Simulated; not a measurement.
# Simulated STM of Rh(111)-(2x1)-Si surface alloy, part 2 of 2

Aim: Tersoff-Hamann images and vacuum spectra of Rh(111)-(2x1)-Si surface alloy.

Plane-wave DFT, PBE, built-in PAW (the session's first sound run).

So far, work function, upper face (eV): step 2 (relaxing the slab) 4.86.

**3. Images and spectra (continued)**

Band density in the ca plane at fractional y = 0.000, with atoms of Rh and Si within 0.2 Å of it.

Ten steps, logarithmic in the rise over the least value, from '0' (0.0 Å⁻³) to '9' (1.5 Å⁻³), each cell a mean:
```
00124688974112211112112689875310000000000000
00013567653123332233321467754210000000000000
00012334332355432345532234432110000000000000
00012233221355433345542122221100000000000000
00012455542234432244432122221100000000000000
00123578864112221122222212222100000000000000
00124689974111110011111111222100000000000000
00124688974112211112111111222100000000000000
00113567753233331233322112221100000000000000
00012344332355432244542122221100000000000000
00012233222356532245542133332100000000000000
00013455542244432234431356653210000000000000
00124688863112221122212579875310000000000000
00124689974111110011113699986310000000000000
```
Columns run along c (16.0 Å, from fractional 0.25 to 0.92 of the cell), rows up along a (5.4 Å). Atoms in or near the plane, at fractional coordinates: Rh at (0.36, 0.00), Rh at (0.36, 0.50), Rh at (0.63, 0.01), Si at (0.63, 0.50).

By hand: a state at energy E under a flat barrier decays with κ = 0.512 √(barrier in eV) Å⁻¹. For the window at +0.05 V the mean barrier is 4.87 − (+0.03) = 4.85 eV, so κ = 1.13 Å⁻¹ for states at the zone centre; the fit gives 1.18 Å⁻¹. It is larger, as for states with momentum along the surface, which decay faster.

Over the biases and setpoints the corrugation runs from 0.29 to 0.68 Å.

**4. A changed input**

A run with a changed input: it repeats the earlier run that gave the images with kpoints.mp_grid.grid from [12, 24, 1] to [4, 7, 1]; its output block differs too.

Contents of input.yaml:

```yaml
crystal:
  lattice:
    - [5.3740115369, 0.0, 0.0]
    - [1.3435028843, 2.3270152556, 0.0]
    - [0.0, 0.0, 23.8817930688]
  atoms:
    - { symbol: Rh, position: [0.0, 0.0, 0.3559196739] }
    - { symbol: Rh, position: [0.5, 0.0, 0.3559196739] }
    - { symbol: Rh, position: [0.16666667, 0.33333333, 0.4477859343] }
    - { symbol: Rh, position: [0.66666667, 0.33333333, 0.4477859343] }
    - { symbol: Rh, position: [0.3357367561, 0.6642632439, 0.5421123908] }
    - { symbol: Rh, position: [0.8349602682, 0.6650397318, 0.5407233405] }
    - { symbol: Rh, position: [0.0051953879, -0.0051953879, 0.6338109276] }
    - { symbol: Si, position: [0.4970275216, 0.0029724784, 0.6257160182] }
kpoints:
  mp_grid: { grid: [4, 7, 1] }
hamiltonian:
  xc: pbe
scf:
  occupations: { method: fermi_dirac, width: 0.05 }
  convergence: { dr2_threshold: 1.0e-09 }
  n_extra_bands: 18
efield:
  axis: 3
  dipole_correction: true
  ramp_position: 0.97
  ramp_width: 0.06
output:
  band_densities: [{ e_range: [-0.4, 0] }, { e_range: [0, 0.4] }]
  write_potential: true
  write_density: true
  volumetric_format: npy
```

Started as:

```bash
dft run input.yaml --threads 2 --pin off --max-ram 3072MiB --backend cpu --events-out ev --progress --plain --runs-dir out
```

Elapsed: 22 s, on 2 threads of Arm Neoverse V2, shared host; peak memory 0.74 GiB; 44 s of CPU time.

```tsv
quantity	this run	earlier run	difference
work function, upper face (eV)	4.878	4.871	0.0072
work function, lower face (eV)	5.110	5.170	-0.060
dipole along the normal (e·Å)	0.01603	0.02070	-0.0047
decay constant at -0.4 V (Å⁻¹)	1.176	1.186	-0.010
corrugation at -0.4 V, setpoint from 2.5 Å (Å)	0.6253	0.6816	-0.056
decay constant at +0.4 V (Å⁻¹)	1.221	1.174	0.047
corrugation at +0.4 V, setpoint from 2.5 Å (Å)	0.5345	0.4856	0.049
```

What moves beyond 0.01 in its unit (for the dipole 0.5 % and 5e-5 e·Å, for corrugations under 0.1 Å a tenth of their size): dipole along the normal (-0.00467 e·Å), work function, lower face (-0.0604 eV), corrugation at -0.4 V, setpoint from 2.5 Å (-0.0562 Å), corrugation at +0.4 V, setpoint from 2.5 Å (+0.0489 Å) and decay constant at +0.4 V (+0.0469 Å⁻¹), among others.

The change shows in the results, which are not taken further.

**5. A changed input**

This step: plane-wave DFT, PBE, built-in PAW; Tersoff-Hamann images, but for the change named below.

Another changed input: it repeats the earlier run that gave the images with accuracy to low and hamiltonian.xc from pbe to r2scan; its output block differs too.

input.yaml: that of step 4 with these lines changed.

```diff
@@ -15,5 +15,5 @@
 kpoints:
-  mp_grid: { grid: [4, 7, 1] }
+  mp_grid: { grid: [12, 24, 1] }
 hamiltonian:
-  xc: pbe
+  xc: r2scan
 scf:
@@ -32 +32,2 @@
   volumetric_format: npy
+accuracy: low
```

The job ended after 5.9 min (2 threads; peak memory 2.7 GiB).

```tsv
quantity	this run	earlier run	difference
work function, upper face (eV)	4.908	4.871	0.037
work function, lower face (eV)	5.167	5.170	-0.0037
dipole along the normal (e·Å)	0.01789	0.02070	-0.0028
decay constant at -0.4 V (Å⁻¹)	1.218	1.186	0.031
corrugation at -0.4 V, setpoint from 2.5 Å (Å)	0.6414	0.6816	-0.040
decay constant at +0.4 V (Å⁻¹)	1.201	1.174	0.026
corrugation at +0.4 V, setpoint from 2.5 Å (Å)	0.4539	0.4856	-0.032
```

What moves beyond 0.01 in its unit (for the dipole 0.5 % and 5e-5 e·Å, for corrugations under 0.1 Å a tenth of their size): dipole along the normal (-0.0028 e·Å), corrugation at -0.4 V, setpoint from 2.5 Å (-0.0401 Å), work function, upper face (+0.0368 eV), corrugation at +0.4 V, setpoint from 2.5 Å (-0.0317 Å) and decay constant at -0.4 V (+0.0311 Å⁻¹), among others.

The change shows in the results, which are not taken further.

**6. Results**

```json
{"work function": "4.87 eV", "filled states, sample bias -0.05 V, setpoint the mean density at 2.5 Å": "corrugation 0.61 Å, highest over Rh", "filled states, sample bias -0.05 V, setpoint the mean density at 4 Å": "corrugation 0.33 Å, highest over Rh", "filled states, sample bias -0.4 V, setpoint the mean density at 2.5 Å": "corrugation 0.68 Å, highest over Rh", "filled states, sample bias -0.4 V, setpoint the mean density at 4 Å": "corrugation 0.35 Å, highest over Rh", "filled states, sample bias -1.2 V, setpoint the mean density at 2.5 Å": "corrugation 0.52 Å, highest over Rh", "filled states, sample bias -1.2 V, setpoint the mean density at 4 Å": "corrugation 0.29 Å, highest over Rh", "empty states, sample bias +0.05 V, setpoint the mean density at 2.5 Å": "corrugation 0.56 Å, highest over Rh", "empty states, sample bias +0.05 V, setpoint the mean density at 4 Å": "corrugation 0.30 Å, highest over Rh", "empty states, sample bias +0.4 V, setpoint the mean density at 2.5 Å": "corrugation 0.49 Å, highest over Rh", "empty states, sample bias +0.4 V, setpoint the mean density at 4 Å": "corrugation 0.29 Å, highest over Rh", "empty states, sample bias +1.2 V, setpoint the mean density at 2.5 Å": "corrugation 0.58 Å, highest over Rh", "empty states, sample bias +1.2 V, setpoint the mean density at 4 Å": "corrugation 0.39 Å, highest over Rh"}
```

The bright spots lie over Rh in the filled states and over Rh in the empty states, with corrugations from 0.29 to 0.68 Å. Between 3 and 5 Å the density falls as exp(−2κz) with κ from 1.12 to 1.22 Å⁻¹, so the current drops by a factor of 9.4 to 11 per ångström. Windows of 0.1 eV or less hold few states of the mesh, so their images are sensitive to sampling. The Tersoff-Hamann model takes an s-wave tip and leaves out forces between tip and sample. Images nearer than 3 Å are at the edge of what it can describe. The in-plane cell was held at the value typed in, not relaxed. Spin-orbit coupling is left out, which matters for the bands of elements this heavy.

[Logs are printed without paths, hosts, clocks, repeated set-up lines and the standing remarks that a program may print on its own settings, such as how far it seeks lower states.]

[Hosts, paths, dates, database ids (printed as entryN), source tags and the programs' standing remarks are cut or masked in the printed files.]
